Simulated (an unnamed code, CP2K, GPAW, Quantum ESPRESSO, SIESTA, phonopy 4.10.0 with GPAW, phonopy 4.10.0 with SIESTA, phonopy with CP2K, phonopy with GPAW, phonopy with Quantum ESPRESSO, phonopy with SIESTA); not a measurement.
# Na3TeI (Pm-3m): modes at Γ in several programs, part 2 of 3

Aim: the zone-centre modes of Na3TeI (Pm-3m) from the forces on displaced atoms, in more than one program.

Quantum ESPRESSO 7.5; DFT PBEsol, plane waves, GBRV ultrasoft pseudopotentials (first level; the others are named where they enter).

So far, highest optical zone-centre mode (no LO-TO term) (cm⁻¹): step 5 (from forces to phonons, Quantum ESPRESSO PBEsol (own cell)) 259.

The structure was built from a prototype and need not be the compound's stable phase.

### 7. From forces to phonons, GPAW LDA

Level of this step: DFT LDA, scalar-relativistic, plane waves, GPAW PAW setups (phonopy 4.10.0 with GPAW).

The input, phonons.py:

```python
import numpy as np
import phonopy

ph = phonopy.load('phonopy_disp.yaml', produce_fc=False, is_nac=False)
f = np.load('forces.npy')
ph.forces = f - f.mean(axis=1, keepdims=True)
ph.produce_force_constants()
ph.symmetrize_force_constants()
ph.run_qpoints([[0, 0, 0]])
print('THz', np.round(ph.qpoints.frequencies[0], 3))
ph.set_irreps([0, 0, 0], degeneracy_tolerance=0.05)
ph.show_irreps()
```

The run is started by

```bash
python phonons.py
```

The program printed:

```text
THz [-1.898 -1.898 -1.898 -1.63  -1.63  -1.63  -0.    -0.     0.     1.577
  1.577  1.577  7.466  7.466  7.466]

-------------------------------
  Irreducible representations
-------------------------------
q-point: [0. 0. 0.]
Point group: m-3m
Point group at q-point: m-3m

Original rotation matrices:

     1         2         3         4         5         6
 --------  --------  --------  --------  --------  --------
  1  0  0  -1  0  0   0 -1  0   0  1  0  -1  0  0   1  0  0
  0  1  0   0 -1  0   1  0  0  -1  0  0   0 -1  0   0  1  0
  0  0  1   0  0 -1   0  0  1   0  0 -1   0  0  1   0  0 -1

     7         8         9        10        11        12
 --------  --------  --------  --------  --------  --------
  0  1  0   0 -1  0   1  0  0  -1  0  0   0 -1  0   0  1  0
 -1  0  0   1  0  0   0 -1  0   0  1  0  -1  0  0   1  0  0
  0  0  1   0  0 -1   0  0 -1   0  0  1   0  0 -1   0  0  1

    13        14        15        16        17        18
 --------  --------  --------  --------  --------  --------
 -1  0  0   1  0  0   0  1  0   0 -1  0   0  0  1   0  0 -1
  0  1  0   0 -1  0   1  0  0  -1  0  0   1  0  0  -1  0  0
  0  0 -1   0  0  1   0  0 -1   0  0  1   0  1  0   0 -1  0

    19        20        21        22        23        24
 --------  --------  --------  --------  --------  --------
  0  0  1   0  0 -1   0  0  1   0  0 -1   0  0  1   0  0 -1
  0 -1  0   0  1  0  -1  0  0   1  0  0   0  1  0   0 -1  0
  1  0  0  -1  0  0   0 -1  0   0  1  0  -1  0  0   1  0  0

    25        26        27        28        29        30
 --------  --------  --------  --------  --------  --------
  0  0 -1   0  0  1   0  0 -1   0  0  1   0  0 -1   0  0  1
  1  0  0  -1  0  0   0 -1  0   0  1  0  -1  0  0   1  0  0
  0 -1  0   0  1  0  -1  0  0   1  0  0   0  1  0   0 -1  0

    31        32        33        34        35        36
 --------  --------  --------  --------  --------  --------
  0  0 -1   0  0  1   0  1  0   0 -1  0   1  0  0  -1  0  0
[...]
37        38        39        40        41        42
 --------  --------  --------  --------  --------  --------
[...]
43        44        45        46        47        48
 --------  --------  --------  --------  --------  --------
[...]
Transformation matrix:

 1.000  0.000  0.000
 0.000  1.000  0.000
 0.000  0.000  1.000

Rotation matrices after transformation matrix:

     E         i        C4        S4       C4^2       sgh
 --------  --------  --------  --------  --------  --------
[...]
C4        S4       C4^2       sgh       C2        sgd
 --------  --------  --------  --------  --------  --------
[...]
C4^2       sgh       C2        sgd       C3        S6
 --------  --------  --------  --------  --------  --------
[...]
C2        sgd       C3        S6        C4        S4
 --------  --------  --------  --------  --------  --------
[...]
C3        S6        C2        sgd       C3        S6
 --------  --------  --------  --------  --------  --------
[...]
C4        S4        C3        S6        C4        S4
 --------  --------  --------  --------  --------  --------
[...]
0  1  0   0 -1  0   0  0  1   0  0 -1   0  0  1   0  0 -1
  1  0  0  -1  0  0   1  0  0  -1  0  0   0 -1  0   0  1  0

    C3        S6        C2        sgd       C3        S6
 --------  --------  --------  --------  --------  --------
  0 -1  0   0  1  0  -1  0  0   1  0  0   0 -1  0   0  1  0
  0  0  1   0  0 -1   0  0  1   0  0 -1   0  0 -1   0  0  1
 -1  0  0   1  0  0   0  1  0   0 -1  0   1  0  0  -1  0  0

    C2        sgd       C3        S6        C4        S4
 --------  --------  --------  --------  --------  --------
 -1  0  0   1  0  0   0  1  0   0 -1  0   1  0  0  -1  0  0
  0  0 -1   0  0  1   0  0 -1   0  0  1   0  0 -1   0  0  1
  0 -1  0   0  1  0  -1  0  0   1  0  0   0  1  0   0 -1  0

Character table:

  1 (  -1.898): T1u
    ( 3,   0.0) ( 3, 180.0) ( 1,   0.0) ( 1, 180.0) ( 1, 180.0) ( 1,   0.0)
    ( 1,   0.0) ( 1, 180.0) ( 1, 180.0) ( 1,   0.0) ( 1, 180.0) ( 1,   0.0)
    ( 1, 180.0) ( 1,   0.0) ( 1, 180.0) ( 1,   0.0) ( 0,   0.0) ( 0,   0.0)
    ( 1, 180.0) ( 1,   0.0) ( 0,   0.0) ( 0,   0.0) ( 1,   0.0) ( 1, 180.0)
    ( 0,   0.0) ( 0,   0.0) ( 1, 180.0) ( 1,   0.0) ( 0,   0.0) ( 0,   0.0)
    ( 1,   0.0) ( 1, 180.0) ( 0,   0.0) ( 0,   0.0) ( 1,   0.0) ( 1, 180.0)
    ( 0,   0.0) ( 0,   0.0) ( 1, 180.0) ( 1,   0.0) ( 0,   0.0) ( 0,   0.0)
    ( 1, 180.0) ( 1,   0.0) ( 0,   0.0) ( 0,   0.0) ( 1,   0.0) ( 1, 180.0)

  4 (  -1.630): T2u
    ( 3,   0.0) ( 3, 180.0) ( 1, 180.0) ( 1,   0.0) ( 1, 180.0) ( 1,   0.0)
    ( 1, 180.0) ( 1,   0.0) ( 1, 180.0) ( 1,   0.0) ( 1,   0.0) ( 1, 180.0)
    ( 1, 180.0) ( 1,   0.0) ( 1,   0.0) ( 1, 180.0) ( 0,   0.0) ( 0,   0.0)
    ( 1,   0.0) ( 1, 180.0) ( 0,   0.0) ( 0,   0.0) ( 1, 180.0) ( 1,   0.0)
    ( 0,   0.0) ( 0,   0.0) ( 1,   0.0) ( 1, 180.0) ( 0,   0.0) ( 0,   0.0)
    ( 1, 180.0) ( 1,   0.0) ( 0,   0.0) ( 0,   0.0) ( 1, 180.0) ( 1,   0.0)
    ( 0,   0.0) ( 0,   0.0) ( 1,   0.0) ( 1, 180.0) ( 0,   0.0) ( 0,   0.0)
    ( 1,   0.0) ( 1, 180.0) ( 0,   0.0) ( 0,   0.0) ( 1, 180.0) ( 1,   0.0)

  7 (   0.000): T1u
[...]
10 (   1.577): T1u
[...]
13 (   7.466): T1u
    ( 3,   0.0) ( 3, 180.0) ( 1,   0.0) ( 1, 180.0) ( 1, 180.0) ( 1,   0.0)
    ( 1,   0.0) ( 1, 180.0) ( 1, 180.0) ( 1,   0.0) ( 1, 180.0) ( 1,   0.0)
    ( 1, 180.0) ( 1,   0.0) ( 1, 180.0) ( 1,   0.0) ( 0,   0.0) ( 0,   0.0)
    ( 1, 180.0) ( 1,   0.0) ( 0,   0.0) ( 0,   0.0) ( 1,   0.0) ( 1, 180.0)
    ( 0,   0.0) ( 0,   0.0) ( 1, 180.0) ( 1,   0.0) ( 0,   0.0) ( 0,   0.0)
    ( 1,   0.0) ( 1, 180.0) ( 0,   0.0) ( 0,   0.0) ( 1,   0.0) ( 1, 180.0)
    ( 0,   0.0) ( 0,   0.0) ( 1, 180.0) ( 1,   0.0) ( 0,   0.0) ( 0,   0.0)
    ( 1, 180.0) ( 1,   0.0) ( 0,   0.0) ( 0,   0.0) ( 1,   0.0) ( 1, 180.0)
```

Worked out from the results:

| Property | Result |
| --- | --- |
| highest optical zone-centre mode (no LO-TO term) | 249.0 cm⁻¹ |
| lowest optical zone-centre mode | -63.3 cm⁻¹ |

No LO-TO term; unit eigenvectors of the mass-weighted matrix. Modes at Γ, with each element's share of the kinetic energy (negative means imaginary):

```
mode  frequency (cm⁻¹)  symmetry  I %  Te %  Na %
   1             -63.3       T1u   31     0    69
   2             -63.3       T1u   31     0    69
   3             -63.3       T1u   31     0    69
   4             -54.4       T2u    0     0   100
   5             -54.4       T2u    0     0   100
   6             -54.4       T2u    0     0   100
   7               0.0       T1u   39    39    21
   8               0.0       T1u   39    39    21
   9               0.0       T1u   39    39    21
  10              52.6       T1u   30    47    23
  11              52.6       T1u   30    47    23
  12              52.6       T1u   30    47    23
  13             249.0       T1u    0    13    87
  14             249.0       T1u    0    13    87
  15             249.0       T1u    0    13    87
```

Displacements in mode 2 (-63.3 cm⁻¹), the largest set to 1:
```
I1   0.05  0.04 -0.40
Te2  0.00  0.00  0.03
Na3 -0.13 -0.10  0.08
Na4 -0.13 -0.01  1.00
Na5 -0.01 -0.10  1.00
```

Displacements in mode 6 (-54.4 cm⁻¹), the largest set to 1:
```
I1   0.00  0.00  0.00
Te2  0.00  0.00  0.00
Na3 -0.35  1.00  0.00
Na4  0.35  0.00  0.65
Na5  0.00 -1.00 -0.65
```

The highest optical mode goes from 259 cm⁻¹ in the first level to 249 cm⁻¹ in the same cell, which was relaxed with PBEsol and not with LDA.

### 8. Side by side: Quantum ESPRESSO PBEsol GBRV ultrasoft 45 (own cell) and GPAW LDA 650

Both runs label their modes, so like is set beside like.

Numbers from this step:

| Property | Result |
| --- | --- |
| root-mean-square difference | 5.47 cm⁻¹ |
| largest difference | 10.24 cm⁻¹ |

Optical modes, paired by symmetry label. Frequencies side by side, by row:

```
q (reciprocal lattice)  mode  Quantum ESPRESSO PBEsol GBRV ultrasoft 45 (own cell) (cm⁻¹)  GPAW LDA 650 (cm⁻¹)
                 0 0 0     1                                                       -62.24                -63.3
                 0 0 0     2                                                       -62.24                -63.3
                 0 0 0     3                                                       -62.24                -63.3
                 0 0 0     4                                                       -56.49               -54.37
                 0 0 0     5                                                       -56.49               -54.37
                 0 0 0     6                                                       -56.49               -54.37
                 0 0 0    10                                                        49.62                52.62
                 0 0 0    11                                                        49.62                52.62
                 0 0 0    12                                                        49.62                52.62
                 0 0 0    13                                                        259.3                  249
                 0 0 0    14                                                        259.3                  249
                 0 0 0    15                                                        259.3                  249
```

The largest difference on the solved modes is 10.2 cm⁻¹, 3.9 % of the first level's highest frequency, on a mode that goes from 259 to 249 cm⁻¹.

### 9. Forces on displaced atoms, SIESTA PBEsol DZP

Strictly confined atomic orbitals (DZP) keep the basis small; forces then carry an error of the basis and a ripple from the real-space grid.

This step: DFT PBEsol, numerical atomic orbitals (DZP), PseudoDojo norm-conserving pseudopotentials converted to PSML (SIESTA 5.4.2).

The input, forces.py:

```python
import os
import numpy as np
from ase.io import read, write
from ase.units import Rydberg
from ase.calculators.siesta import Siesta
from ase.calculators.siesta.parameters import Species
from glob import glob

def calculator(label):
    return Siesta(label='siesta', directory=label, command='mpirun -n 4 siesta < PREFIX.fdf > PREFIX.out', xc='PBEsol', basis_set='DZP',
                  energy_shift=0.002 * Rydberg, mesh_cutoff=800 * Rydberg, spin='non-polarized', pseudo_path=os.path.abspath('pseudo'), symlink_pseudos=True,
                  species=[Species(symbol=e, basis_set='DZP', pseudopotential=e + '.psml') for e in ['I', 'Te', 'Na']],
                  fdf_arguments={'kgrid.MonkhorstPack': ['4 0 0 0.0', '0 4 0 0.0', '0 0 4 0.0'], 'SCF.DM.Tolerance': 1e-6, 'MaxSCFIterations': 200, 'SCF.MustConverge': True,
                                 'ElectronicTemperature': '0.01 eV', 'SCF.Mixer.Weight': 0.2, 'SCF.Mixer.History': 8, 'Diag.ParallelOverK': True,
                                 'Grid.CellSampling': ['0.5 0.5 0.0', '0.5 0.0 0.5', '0.0 0.5 0.5']})

forces = []
for name in sorted(glob('POSCAR-*')):
    atoms = read(name, format='vasp')
    atoms.calc = calculator(name.replace('POSCAR', 'disp'))
    forces.append(atoms.get_forces())
    print(name, 'energy', round(atoms.get_potential_energy(), 6), 'eV  largest force', round(float(abs(forces[-1]).max()), 5), 'eV/A', flush=True)
np.save('forces.npy', np.array(forces))
```

The input, POSCAR:

```
I  Te Na
 1.0000000000000000
     5.7875566000000029    0.0000000000000000    0.0000000000000000
     0.0000000000000000    5.7875566000000029    0.0000000000000000
     0.0000000000000000    0.0000000000000000    5.7875566000000029
 I   Te  Na 
   1   1   3
Direct
  0.0000000000000000  0.0000000000000000  0.0000000000000000
  0.5000000000000000  0.5000000000000000  0.5000000000000000
  0.5000000000000000  0.5000000000000000  0.0000000000000000
  0.5000000000000000  0.0000000000000000  0.5000000000000000
  0.0000000000000000  0.5000000000000000  0.5000000000000000
```

The input, displace.py:

```python
import phonopy
from phonopy.interface.calculator import read_crystal_structure, write_supercells_with_displacements

cell, info = read_crystal_structure('POSCAR', interface_mode='vasp')
ph = phonopy.Phonopy(cell, supercell_matrix=[1, 1, 1], primitive_matrix='P')
ph.generate_displacements(distance=0.02)
write_supercells_with_displacements('vasp', ph.supercell, ph.supercells_with_displacements)
ph.save('phonopy_disp.yaml')
print(len(ph.supercells_with_displacements), 'displaced supercells of', len(ph.supercell), 'atoms')
```

The run is started by

```bash
python displace.py
python forces.py
```

The program printed:

```text
POSCAR-001 energy -6929.508351 eV  largest force 0.00769 eV/A
POSCAR-002 energy -6929.507341 eV  largest force 0.09852 eV/A
POSCAR-003 energy -6929.507835 eV  largest force 0.07297 eV/A
```

Numbers from this step:

```
net force left over, by displaced cell : 9.00e-5, 5.00e-5, 1.00e-5 eV/Å
```

The largest force components lie between 0.0077 and 0.099 eV/Å.

### 10. Force constants by phonopy, SIESTA PBEsol DZP

phonons.py is that of step 7.

The run is started by

```bash
python phonons.py
```

The program printed:

```text
THz [-1.964 -1.964 -1.964 -1.913 -1.913 -1.913 -0.    -0.    -0.     1.491
  1.491  1.491  7.952  7.952  7.952]

-------------------------------
  Irreducible representations
-------------------------------
q-point: [0. 0. 0.]
Point group: m-3m
Point group at q-point: m-3m

Original rotation matrices:

     1         2         3         4         5         6
 --------  --------  --------  --------  --------  --------
  1  0  0  -1  0  0   0 -1  0   0  1  0  -1  0  0   1  0  0
  0  1  0   0 -1  0   1  0  0  -1  0  0   0 -1  0   0  1  0
  0  0  1   0  0 -1   0  0  1   0  0 -1   0  0  1   0  0 -1

     7         8         9        10        11        12
 --------  --------  --------  --------  --------  --------
[...]
13        14        15        16        17        18
 --------  --------  --------  --------  --------  --------
[...]
37        38        39        40        41        42
[...]
43        44        45        46        47        48
[...]
Transformation matrix:

 1.000  0.000  0.000
 0.000  1.000  0.000
[...]
C2        sgd       C3        S6        C4        S4
[...]
C3        S6        C2        sgd       C3        S6
[...]
C4        S4        C3        S6        C4        S4
[...]
C3        S6        C2        sgd       C3        S6
 --------  --------  --------  --------  --------  --------
[...]
C2        sgd       C3        S6        C4        S4
 --------  --------  --------  --------  --------  --------
[...]
0  0 -1   0  0  1   0  0 -1   0  0  1   0  0 -1   0  0  1
  0 -1  0   0  1  0  -1  0  0   1  0  0   0  1  0   0 -1  0

Character table:

  1 (  -1.964): T2u
    ( 3,   0.0) ( 3, 180.0) ( 1, 180.0) ( 1,   0.0) ( 1, 180.0) ( 1,   0.0)
    ( 1, 180.0) ( 1,   0.0) ( 1, 180.0) ( 1,   0.0) ( 1,   0.0) ( 1, 180.0)
    ( 1, 180.0) ( 1,   0.0) ( 1,   0.0) ( 1, 180.0) ( 0,   0.0) ( 0,   0.0)
[...]
4 (  -1.913): T1u
[...]
7 (  -0.000): T1u
[...]
10 (   1.491): T1u
[...]
13 (   7.952): T1u
[...]
( 0,   0.0) ( 0,   0.0) ( 1, 180.0) ( 1,   0.0) ( 0,   0.0) ( 0,   0.0)
    ( 1, 180.0) ( 1,   0.0) ( 0,   0.0) ( 0,   0.0) ( 1,   0.0) ( 1, 180.0)
```

Worked out from the results:

- highest optical zone-centre mode (no LO-TO term): 265.3 cm⁻¹
- lowest optical zone-centre mode: -65.51 cm⁻¹

No LO-TO term; unit eigenvectors of the mass-weighted matrix. Modes at Γ, with each element's share of the kinetic energy (negative means imaginary):

```
mode  frequency (cm⁻¹)  symmetry  I %  Te %  Na %
   1             -65.5       T2u    0     0   100
   2             -65.5       T2u    0     0   100
   3             -65.5       T2u    0     0   100
   4             -63.8       T1u   28     0    72
   5             -63.8       T1u   28     0    72
   6             -63.8       T1u   28     0    72
   7               0.0       T1u   39    39    21
   8               0.0       T1u   39    39    21
   9               0.0       T1u   39    39    21
  10              49.7       T1u   33    47    20
  11              49.7       T1u   33    47    20
  12              49.7       T1u   33    47    20
  13             265.3       T1u    0    13    87
  14             265.3       T1u    0    13    87
  15             265.3       T1u    0    13    87
```

The highest optical mode goes from 259 cm⁻¹ in the first level to 265 cm⁻¹ in the same cell.

### 11. Side by side: Quantum ESPRESSO PBEsol GBRV ultrasoft 45 (own cell) and SIESTA PBEsol DZP

Worked out from the results:

```yaml
largest_difference: 9.02 cm⁻¹
```

Optical modes, paired by symmetry label. Frequencies side by side, by row:

```
q (reciprocal lattice)  mode  Quantum ESPRESSO PBEsol GBRV ultrasoft 45 (own cell) (cm⁻¹)  SIESTA PBEsol DZP (cm⁻¹)
                 0 0 0     1                                                       -62.24                    -63.81
                 0 0 0     2                                                       -62.24                    -63.81
                 0 0 0     3                                                       -62.24                    -63.81
                 0 0 0     4                                                       -56.49                    -65.51
                 0 0 0     5                                                       -56.49                    -65.51
                 0 0 0     6                                                       -56.49                    -65.51
                 0 0 0    10                                                        49.62                     49.74
                 0 0 0    11                                                        49.62                     49.74
                 0 0 0    12                                                        49.62                     49.74
                 0 0 0    13                                                        259.3                     265.3
                 0 0 0    14                                                        259.3                     265.3
                 0 0 0    15                                                        259.3                     265.3
```

The largest difference on the solved modes is 9.0 cm⁻¹, 3.5 % of the first level's highest frequency, on a mode that goes from 56i to 66i cm⁻¹.

### 12. Displaced cells, CP2K GFN1-xTB

Extended tight binding keeps a minimal basis and fitted matrix elements, to save cost against DFT; its parameters were fitted to molecules.

This step: GFN1-xTB tight binding, periodic (CP2K 2026.2).

The input, forces.py:

```python
import os
import numpy as np
from ase.io import read, write
from ase.calculators.cp2k import CP2K
from glob import glob

INP = '''&FORCE_EVAL
 &DFT
  &QS
   METHOD xTB
   EPS_DEFAULT 1E-12
   &XTB
    GFN_TYPE 1
    DO_EWALD T
    CHECK_ATOMIC_CHARGES F
   &END
  &END
  &POISSON
   &EWALD
    EWALD_TYPE SPME
    ALPHA 1.0
    GMAX 75
   &END
  &END
  &KPOINTS
   SCHEME MONKHORST-PACK 4 4 4
   GAMMA_CENTERED T
  &END
  &SCF
   EPS_SCF 1E-6
   SCF_GUESS ATOMIC
   ADDED_MOS 10
   &DIAGONALIZATION
   &END
   &MIXING
    METHOD BROYDEN_MIXING
    ALPHA 0.2
    NBUFFER 10
   &END
   &SMEAR
    METHOD FERMI_DIRAC
    ELECTRONIC_TEMPERATURE 300
   &END
  &END
 &END
&END'''

def calculator(label):
    return CP2K(command='mpirun -n 4 cp2k.psmp -s', label=label, xc=None, basis_set=None, basis_set_file=None, potential_file=None,
                pseudo_potential=None, cutoff=None, max_scf=200, poisson_solver=None, stress_tensor=False, print_level='MEDIUM', inp=INP)

forces = []
for name in sorted(glob('POSCAR-*')):
    atoms = read(name, format='vasp')
    atoms.calc = calculator(name.replace('POSCAR', 'disp'))
    forces.append(atoms.get_forces())
    print(name, 'energy', round(atoms.get_potential_energy(), 6), 'eV  largest force', round(float(abs(forces[-1]).max()), 5), 'eV/A', flush=True)
    atoms.calc.close()
np.save('forces.npy', np.array(forces))
```

POSCAR is that of step 9.

Changes to displace.py since step 9:

```diff
@@ -5,3 +5,3 @@
 ph = phonopy.Phonopy(cell, supercell_matrix=[1, 1, 1], primitive_matrix='P')
-ph.generate_displacements(distance=0.02)
+ph.generate_displacements(distance=0.03)
 write_supercells_with_displacements('vasp', ph.supercell, ph.supercells_with_displacements)
```

The run is started by

```bash
python displace.py
python forces.py
```

The program printed:

```text
POSCAR-001 energy -241.240689 eV  largest force 0.01445 eV/A
POSCAR-002 energy -241.237904 eV  largest force 0.18503 eV/A
POSCAR-003 energy -241.239445 eV  largest force 0.11741 eV/A
```

Numbers from this step:

```
net force left over, by displaced cell : 0, 0, 0 eV/Å
```

The largest force components lie between 0.014 and 0.19 eV/Å.

(Part 2 of 3 ends here.)

[Host names and launcher messages were left out of these logs when they were recorded.]

[Logs are printed without paths, hosts, clocks, repeated set-up lines and the standing remarks that a program may print on its own settings, such as how far it seeks lower states.]

[Hosts, paths, dates, database ids (printed as entryN), source tags and the programs' standing remarks are cut or masked in the printed files.]
